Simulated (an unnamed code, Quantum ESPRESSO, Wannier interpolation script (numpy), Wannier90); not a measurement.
**1T MoSe2 monolayer: spin Hall conductivity from Wannier functions**

Wanted: a Wannier model of 1T MoSe2 monolayer with spin–orbit coupling and its spin Hall conductivity.

Calculated with the unnamed code; PBE, plane waves, spinors with spin–orbit coupling; Wannier interpolation.

## 1. Set-up

The cell holds 3 atoms: 1 Mo and 2 Se. Its edges and angles: a = 3.759 Å, b = 3.759 Å, c = 16.160 Å, α = 90.0°, β = 90.0°, γ = 120.0°. own sheet built from covalent radii, 13 A of vacuum; start for a relaxation. Vacuum lies along c.

 

## 2. Coarse relaxation

The built sheet is only a guess, so atoms and in-plane cell are relaxed first, cheaply: no spin–orbit coupling and a coarse mesh. The height of the cell is held.

input.yaml

```yaml
crystal:
  lattice:
    - [3.75928, 0.0, 0.0]
    - [-1.87964, 3.255632, 0.0]
    - [0.0, 0.0, 16.16]
  atoms:
    - { symbol: Mo, position: [0.0, 0.0, 0.5] }
    - { symbol: Se, position: [0.33333333, 0.66666667, 0.59783434] }
    - { symbol: Se, position: [0.66666667, 0.33333333, 0.40216566] }
kpoints:
  mp_grid: { grid: [5, 5, 1] }
scf:
  occupations: { method: fermi_dirac, width: 0.05 }
  max_iter: 100
hamiltonian:
  xc: pbe
relax:
  adjacent_minimum: "off"
  f_tol: 0.05
  max_steps: 40
  cell: { fix: [c, alpha, beta] }
```

Run with:

```
> dft run input.yaml --threads 4 --pin off --max-ram 10240MiB --backend cpu --events-out ev --progress --plain --runs-dir out
```

Numbers of over 12 decimals in the logs are rounded to 6 here.

Log:

```text
Engine: dft, x86_64-unknown-linux-gnu
Pseudopotentials: kind: paw
Pseudopotential: Mo, paw, valence charge 14, recommended cutoff 420 eV (normal), Mo.paw
Pseudopotential: Se, paw, valence charge 16, recommended cutoff 420 eV (normal), Se.paw
Functional definition: PBE
  parameter kappa = 0.804
  parameter beta = 0.066725
  exchange = pbe_x(kappa = kappa, mu = beta*pi^2/3)
[...]
F+E_penalty+E_count = -15895.51957661 eV   max|allowed force component| = 1.303e-2 eV/Å   (the final SCF, on the basis selected at the relaxed cell)
  cell:  # Å, volume = 152.0261 Å³
    - [3.295893, 0, 0]
    - [-1.647946, 2.854327, 0]
    - [0, 0, 16.16]
  atoms:
    - { symbol: Mo, position: [0, 0, 0.5] }
    - { symbol: Se, position: [0.333333, 0.666667, 0.605737] }
    - { symbol: Se, position: [0.666667, 0.333333, 0.394263] }
[key lines of the parts left out:]
SCF converged after 7 iterations
Free energy (F): -15895.519577 eV
Fermi energy:    2.200542 eV
P = ⅓ Tr σ = 0.0296 GPa (0.296 kbar)
```

It took 16 s on 4 threads of Intel Xeon at 2.70GHz, shared host; peak memory 0.51 GiB; 22 s of CPU time.

Step by step:

```
step  energy less that of the first step (eV)  largest force component (eV/Å)  pressure (GPa)  volume (Å³)
   1                                   0.0000                          1.0345           -4.56       197.78
   2                                  -0.3402                          1.5236            1.31       178.98
   3                                  -0.7433                          0.1681           -0.97       164.93
   4                                  -0.8201                          0.2339            0.12       147.79
   5                                  -0.8355                          0.0325           -0.22       153.14
   6                                  -0.8364                          0.0123            0.03       152.03
  7*                                  -0.8349                          0.0130            0.03       152.03
```

Relaxation steps marked * repeat the geometry before them on a plane-wave basis chosen anew for their cell, so energy and pressure can jump there.

The run keeps the 12 symmetry operations that it works with, so distortions that break them were not tested.

```
cell as run  before  after   change
      a (Å)   3.759  3.296  -12.3 %
      b (Å)   3.759  3.296  -12.3 %
```

The atoms that moved most (Å, along periodic axes as changes of fractional coordinates times the final cell, across vacuum about the mean position):

```
atom     dx     dy      dz  length
 Se2  0.000  0.000   0.128   0.128
 Se3  0.000  0.000  -0.128   0.128
```

Final coordinates:

```cif
data_structure
_symmetry_space_group_name_H-M 'P 1'
_symmetry_Int_Tables_number 1
_cell_length_a 3.2959
_cell_length_b 3.2959
_cell_length_c 16.1600
_cell_angle_alpha 90.000
_cell_angle_beta 90.000
_cell_angle_gamma 120.000
_cell_volume 152.03
loop_
_atom_site_label
_atom_site_type_symbol
_atom_site_fract_x
_atom_site_fract_y
_atom_site_fract_z
_atom_site_occupancy
Mo1 Mo 0.00000 0.00000 0.50000 1
Se2 Se 0.33333 0.66667 0.60574 1
Se3 Se 0.66667 0.33333 0.39426 1
```

## 3. Relaxation

A finer mesh and a tighter force limit carry the relaxation on; a new start also renews the basis for the changed cell.

input.yaml

```yaml
crystal:
  lattice:
    - [3.2958927059, 0.0, 0.0]
    - [-1.647946353, 2.8543268115, 0.0]
    - [0.0, 0.0, 16.16]
  atoms:
    - { symbol: Mo, position: [0.0, 0.0, 0.5] }
    - { symbol: Se, position: [0.3333333333, 0.6666666667, 0.6057366859] }
    - { symbol: Se, position: [0.6666666667, 0.3333333333, 0.3942633141] }
kpoints:
  mp_grid: { grid: [8, 8, 1] }
scf:
  occupations: { method: fermi_dirac, width: 0.05 }
  max_iter: 100
hamiltonian:
  xc: pbe
relax:
  adjacent_minimum: "off"
  f_tol: 0.01
  max_steps: 60
  cell: { fix: [c, alpha, beta] }
```

Log:

```text
[...]
Crystal: 3 atoms, lattice volume = 152.026 Å³
Basis set: ecut = 420 eV, 3007 PW (Γ), exchange–correlation on 48×48×240 points (8 copies of the dense FFT grid, shifted against one another)
Bands: 28, of which v1, the nominal top of the filled ones, is band 23 counted from 1 (22 counted from 0)
Symmetry: 12 space group operations
[...]
k-points: 10 of 64
[...]
-0.000000       0.000000      -0.001822
  P = ⅓ Tr σ = -0.0038 GPa (-0.038 kbar)
--- Relaxed structure (3 steps of the walk, 3 accepted, 1 SCFs on fresh bases) ---
[...]
cell:  # Å, volume = 151.0706 Å³
    - [3.285519, 2.877676958298933e-11, 0]
    - [-1.642760, 2.845343, 0]
    - [0, 0, 16.16]
  atoms:
    - { symbol: Mo, position: [0, 0, 0.500000] }
    - { symbol: Se, position: [0.333333, 0.666667, 0.606487] }
    - { symbol: Se, position: [0.666667, 0.333333, 0.393513] }
[key lines of the parts left out:]
SCF converged after 5 iterations
Free energy (F): -15895.507321 eV
Fermi energy:    2.413682 eV
```

It took 5.6 s on 4 threads; peak memory 0.5 GiB; 13 s of CPU time.

Step by step:

```
step  energy less that of the first step (eV)  largest force component (eV/Å)  pressure (GPa)  volume (Å³)
   1                                   0.0000                          0.0899            0.10       152.03
   2                                  -0.0006                          0.0830           -0.17       150.81
   3                                  -0.0012                          0.0006            0.00       151.07
  4*                                  -0.0011                          0.0005            0.00       151.07
```

Relaxation steps marked * repeat the geometry before them on a plane-wave basis chosen anew for their cell, so energy and pressure can jump there.

Forces are held to the 12 operations that the run works with; a distortion that breaks them can't arise in this run.

```
cell as run  before  after  change
      a (Å)   3.296  3.286  -0.3 %
      b (Å)   3.296  3.286  -0.3 %
```

The atoms that moved most (Å, along periodic axes as changes of fractional coordinates times the final cell, across vacuum about the mean position):

```
atom     dx     dy      dz  length
 Se2  0.000  0.000   0.012   0.012
 Se3  0.000  0.000  -0.012   0.012
```

Final coordinates:

```xyz
3
Lattice="3.2855 0.0000 0.0000 -1.6428 2.8453 0.0000 0.0000 0.0000 16.1600" Properties=species:S:1:pos:R:3
Mo    0.0000    0.0000    8.0800
Se    0.0000    1.8969    9.8008
Se    1.6428    0.9484    6.3592
```

## 4. Self-consistent run

A spin Hall current needs spin–orbit coupling here, so the states are spinors from the start. The run fixes the density and the energy scale for the windows of the Wannier step. A path through the zone is solved too, as a test for the model.

input.yaml

```yaml
crystal:
  lattice:
    - [3.2855191905, 0.0, 0.0]
    - [-1.6427595953, 2.8453430836, 0.0]
    - [0.0, 0.0, 16.16]
  atoms:
    - { symbol: Mo, position: [0.0, 0.0, 0.5] }
    - { symbol: Se, position: [0.3333333333, 0.6666666667, 0.6064865599] }
    - { symbol: Se, position: [0.6666666667, 0.3333333333, 0.3935134401] }
kpoints:
  mp_grid: { grid: [7, 7, 1] }
  band_path:
    path:
      - [0.0, 0.0, 0.0]
      - [0.5, 0.0, 0.0]
      - [0.3333333333, 0.3333333333, 0.0]
      - [0.0, 0.0, 0.0]
    npoints: 15
scf:
  occupations: { method: fermi_dirac, width: 0.05 }
  n_extra_bands: 12
  max_iter: 120
hamiltonian:
  xc: pbe
magnetization:
  noncollinear: true
  spin_orbit: true
output:
  write_bands: true
  eigenvalues: true
checkpoint:
  write: ck
basis:
  ecutrho_ratio: 4
```

Log:

```text
[...]
non-collinear run that drives no moment, with spin-orbit: no starting moment large enough to seed its density (crystal.atoms[].spin), no starting occupations that ask for one, no magnetisation constraint and no magnetic field, so the semilocal B_xc is pinned to zero
Crystal: 3 atoms, lattice volume = 151.071 Å³
Basis set: ecut = 420 eV, 3007 PW (Γ)
Bands: 58, of which v1, the nominal top of the filled ones, is band 46 counted from 1 (45 counted from 0)
Symmetry: 12 space group operations + 12 with time reversal
[...]
k-points: 8 of 49
Projection manifold: j_resolved (fully-relativistic pseudo-atomic orbitals)
[...]
SCF iter   1: F=—  HF=-15898.062843 eV  |F-HF|=—  |Δ(HF+E_count)|=         —  Δρ=4.65e-2  dr2=5.38e0  dr2_m=0.00e0 (ungated)  ethr=3.10e-3  |M|=0.00e0 ∫|m|=0.00e0 μB  |m|>n=0.0e0 m-floor=0.0e0 τ_xc=0.0e0  β_m=1.00  ⟨swp⟩=10.5  Hψ=1228  notcnv=0  defer=8
[...]
spin=Noncollinear: LDOS preconditioning applied to the charge; magnetization (m_x, m_y, m_z) channels mix plain (no charge-response kernel on spin).
SCF iter   2: F=—  HF=-15897.195986 eV  |F-HF|=—  |Δ(HF+E_count)|=   8.67e-1  Δρ=2.49e-2  dr2=8.30e-1  dr2_m=0.00e0 (ungated)  ethr=3.10e-3  |M|=0.00e0 ∫|m|=0.00e0 μB  |m|>n=0.0e0 m-floor=0.0e0 τ_xc=0.0e0  β_m=0.85  ⟨swp⟩=3.0  Hψ=511  notcnv=0  defer=34
[...]
SCF iter   8: F=-15897.006931 eV  HF=-15897.006931 eV  |F-HF|=5.95e-9  |Δ(HF+E_count)|=   1.42e-7  Δρ=2.11e-6  dr2=1.09e-8  dr2_m=0.00e0 (ungated)  ethr=2.17e-10  |M|=0.00e0 ∫|m|=0.00e0 μB  |m|>n=0.0e0 m-floor=0.0e0 τ_xc=0.0e0  ⟨swp⟩=12.8  Hψ=937  notcnv=0
SCF 1 converged in 8 iterations: F = -15897.006931 eV  dr2 = 1.09e-8
[...]
NSCF: frozen V_eff on 46 k-points
SCF converged after 8 iterations
Magnetization: |M| = 0.0000 μB,  M = (+0.0000, +0.0000, +0.0000) μB
Absolute magnetization: 0.0000 μB (∫|m|)
  site 0: m = (+0.0000, +0.0000, +0.0000) μB, |m| = 0.0000 μB  (R = 1.06 Å)
  site 1: m = (+0.0000, +0.0000, +0.0000) μB, |m| = 0.0000 μB  (R = 1.06 Å)
  site 2: m = (+0.0000, +0.0000, +0.0000) μB, |m| = 0.0000 μB  (R = 1.06 Å)
Free energy (F): -15897.006931 eV
[...]
Internal energy: -15896.988681 eV  (E = F + TS)
E sigma→0 (E₀):  -15896.997806 eV
Entropy (-TS):   -0.018250 eV (-6.083 meV/atom)
Fermi energy:    2.520072 eV
[...]
--- Band table (eV; the first three rows and the last of 8) ---
  k-point 0: bands = [... 42 lower, 1.6581, 1.6581, 1.6615, 1.6615, 2.7362, 2.7362, 3.0965, 3.0965, ... 8 higher]
  k-point 1: bands = [... 42 lower, 1.1425, 1.1425, 1.2751, 1.2751, 2.7083, 2.7083, 3.2839, 3.2839, ... 8 higher]
  k-point 2: bands = [... 42 lower, 0.7606, 0.7606, 0.9978, 0.9978, 2.9202, 2.9202, 3.3422, 3.3422, ... 8 higher]
  k-point 7: bands = [... 42 lower, -0.9285, -0.9285, 2.4638, 2.4638, 2.6541, 2.6541, 3.6243, 3.6243, ... 8 higher]
```

Elapsed: 21 s, on 4 threads; peak memory 0.97 GiB.

This step gave:

| Item | Value |
| --- | --- |
| Fermi energy | 2.520 eV |

The run, held to time reversal, converged; its Fermi energy lies at 2.52 eV on this program's zero.

## 5. Topological invariants

The run restarts from the converged density, follows the filled states over planes of the zone, and reads parities where the symmetry of the state allows it.

input.yaml, the sections that differ from step 4:

```yaml
kpoints:
  mp_grid: { grid: [7, 7, 1] }
checkpoint:
  read: ck
output:
  topological_invariants: true
# crystal, scf, hamiltonian, magnetization, basis: as in step 4
```

Log:

```text
[...]
Crystal: 3 atoms, lattice volume = 151.071 Å³
Basis set: ecut = 420 eV, 3007 PW (Γ)
Bands: 58, of which v1, the nominal top of the filled ones, is band 46 counted from 1 (45 counted from 0)
Symmetry: 12 space group operations + 12 with time reversal
[...]
k-points: 8 of 49
[...]
--- Topological invariants of the lowest 46 bands, as many as the electrons (of this functional, at the state reached) ---
  two sampled axes: the sheet's index is ν = 0
  bands 46 and 47 are separated throughout the plane, as estimated from the states at the SCF's k-points
  smallest direct gap kept (no minimum is searched for): 0.1041 eV, known to 6.9e-4 eV, at k = (0.2500, 0.2500, 0.0000) in reciprocal vectors
  plane       ν
  k3 = 0      0
[key lines of the parts left out:]
Converged-ψ floor refinement (derivative, response, wavefunction or occupation consumer): ⟨swp⟩=6.6  Hψ=1932  notcnv=0
SCF converged after 2 iterations
Magnetization: |M| = 0.0000 μB,  M = (+0.0000, +0.0000, +0.0000) μB
Free energy (F): -15897.006931 eV
Fermi energy:    2.520018 eV
```

Elapsed: 33 s, on 4 threads; peak memory 1.3 GiB.

Planes of the zone:

```
normal   place  result
    b3  centre   ν = 0
```

Odd-parity filled bands at the time-reversal-invariant points:

```
              k  odd bands
(0.0, 0.0, 0.0)         20
(0.0, 0.5, 0.0)         24
(0.5, 0.0, 0.0)         24
(0.5, 0.5, 0.0)         24
```

The Z₂ index is 0: no edge states are protected by time reversal. But these bands overlap the next ones in energy by 0.25 eV, so the system conducts: the index belongs to the lowest 46 bands, and no quantised response follows.

## 6. The Wannier set

The dense sums are done on a tight-binding model made from this coarse mesh. The frozen window covers the Fermi energy, where the model has to be best; the outer window reaches high to give the trial orbitals states to project on.

Trial orbitals: Mo 5s, Mo 4d, Se 4s and Se 4p (28 spinor functions). The windows are counted from the Fermi energy of the run before: outer to 11.3 eV above it, frozen to 3.0 eV.

Changes to input.yaml since step 5:

```diff
@@ -25,2 +25,18 @@
 output:
-  topological_invariants: true
+  wannier:
+    kmesh: [5, 5, 1]
+    projections:
+      - { species: Mo, l: s, shell: 5 }
+      - { species: Mo, l: d, shell: 4 }
+      - { species: Se, l: s, shell: 4 }
+      - { species: Se, l: p, shell: 4 }
+    seedname: w
+    disentanglement:
+      window: [-12.65, 13.81]
+      frozen_window: [-12.65, 5.52]
+      conv_tol: 1.0e-07
+      mix: 1.0
+    minimise: true
+    conv_tol: 1.0e-05
+    max_iter: 1500
+    write_tb: true
```

Log:

```text
[...]
Crystal: 3 atoms, lattice volume = 151.071 Å³
Basis set: ecut = 420 eV, 3007 PW (Γ)
Bands: 58, of which v1, the nominal top of the filled ones, is band 46 counted from 1 (45 counted from 0)
Symmetry: 12 space group operations + 12 with time reversal
[...]
k-points: 8 of 49
Projection manifold: j_resolved (fully-relativistic pseudo-atomic orbitals)
[...]
SCF iter   2: F=-15897.006931 eV  HF=-15897.006931 eV  |F-HF|=9.21e-9  |Δ(HF+E_count)|=   8.12e-8  Δρ=1.86e-6  dr2=7.68e-9  dr2_m=0.00e0 (ungated)  ethr=1.38e-11  |M|=0.00e0 ∫|m|=0.00e0 μB  |m|>n=0.0e0 m-floor=0.0e0 τ_xc=0.0e0  ⟨swp⟩=10.5  Hψ=982  notcnv=0
SCF 1 converged in 2 iterations: F = -15897.006931 eV  dr2 = 7.68e-9
[...]
WARN: eigensolver did not converge (k=0): 3 band(s) unlocked after 20 sweeps at ethr=1.92e-12 eV (storage-precision floor; scheduled 1.00e-12 eV) (lowest unlocked band 55, counted from 0; max residual 2.68e-5 eV among the unlocked bands, 2.68e-5 eV over every band; other slots of this pass that fall short are told together in one closing line; warning suppressed until the next SCF loop or pass starts)
WARN: eigensolver did not converge in 5 slots of this pass, the one above among them; of largest residual over every band (k=4): 4 band(s) unlocked (lowest unlocked band 54, counted from 0; max residual 9.26e-3 eV among the unlocked bands, 9.26e-3 eV over every band); of lowest unlocked band (k=2): band 54
the Wannier pass solved 7 of the 25 points of its mesh, and has the states at the others by symmetry: states obtained by the crystal's operations at points that were solved too leave a residual of 1.05e-10 eV (read by the count's bands and the next), within 1.11e-5 eV
[...]
SCF converged after 2 iterations
Magnetization: |M| = 0.0000 μB,  M = (+0.0000, +0.0000, +0.0000) μB
Absolute magnetization: 0.0000 μB (∫|m|)
  site 0: m = (+0.0000, +0.0000, +0.0000) μB, |m| = 0.0000 μB  (R = 1.06 Å)
  site 1: m = (+0.0000, +0.0000, +0.0000) μB, |m| = 0.0000 μB  (R = 1.06 Å)
  site 2: m = (+0.0000, +0.0000, +0.0000) μB, |m| = 0.0000 μB  (R = 1.06 Å)
Free energy (F): -15897.006931 eV
[...]
Internal energy: -15896.988680 eV  (E = F + TS)
E sigma→0 (E₀):  -15896.997805 eV
Entropy (-TS):   -0.018250 eV (-6.083 meV/atom)
Fermi energy:    2.520018 eV
[...]
--- Band table (eV; the first three rows and the last of 8) ---
  k-point 0: bands = [... 42 lower, 1.6581, 1.6581, 1.6614, 1.6614, 2.7361, 2.7361, 3.0964, 3.0964, ... 8 higher]
  k-point 1: bands = [... 42 lower, 1.1424, 1.1424, 1.2751, 1.2751, 2.7082, 2.7082, 3.2839, 3.2839, ... 8 higher]
  k-point 2: bands = [... 42 lower, 0.7606, 0.7606, 0.9978, 0.9978, 2.9202, 2.9202, 3.3422, 3.3422, ... 8 higher]
  k-point 7: bands = [... 42 lower, -0.9286, -0.9286, 2.4637, 2.4637, 2.6541, 2.6541, 3.6243, 3.6243, ... 8 higher]
Wannier search: line search 1 of at most 1500: gauge-dependent spread (as the search counts it) 16.2130448 Å², largest recent change 4.6e0 Å² and fall left 1.8e0 Å² against conv_tol 1.0e-5 Å², 0 stops escaped
WARN: <dir> 292 periodic images of 276 elements of H(R) lie 4.88e-4 to 1.95e-3 Å beyond their element's nearest image, near the 9.77e-4 Å window within which an element is shared among its images; whether they share it moves the interpolated H(k) by 7.2e-2 eV (Frobenius norm, root mean square over the Brillouin zone); at the model's own mesh points H(k) does not change
```

Wall time 21 s (4 threads); peak memory 0.89 GiB.

Read from the output:

```yaml
gauge_invariant_spread: 35.24 Å²
total_spread: 43.66 Å²
line_searches_of_the_spread: 50
subspace_iterations: 72
mean_miss_of_frozen_states_between_mesh_points: 0.008814 eV
```

The run warns that some states missed the solver's threshold; the test on the path below shows whether that reached the model.

[end of part 1 of 2]

[Logs and program files are shortened in this print: banners, set-up blocks, solver, clock and traceback lines can be left out without a mark of their own.]

[Logs are printed without paths, hosts, clocks, repeated set-up lines and the standing remarks that a program may print on its own settings, such as how far it seeks lower states.]

[Hosts, paths, dates, database ids (printed as entryN), source tags and the programs' standing remarks are cut or masked in the printed files.]

[Where a cell is said to come from a database of computed structures, the database is the Materials Project.]

[Lattice constants of own cells that a recipe calls measured were typed without a cited source.]

[This study's Quantum ESPRESSO runs used version 7.5.]
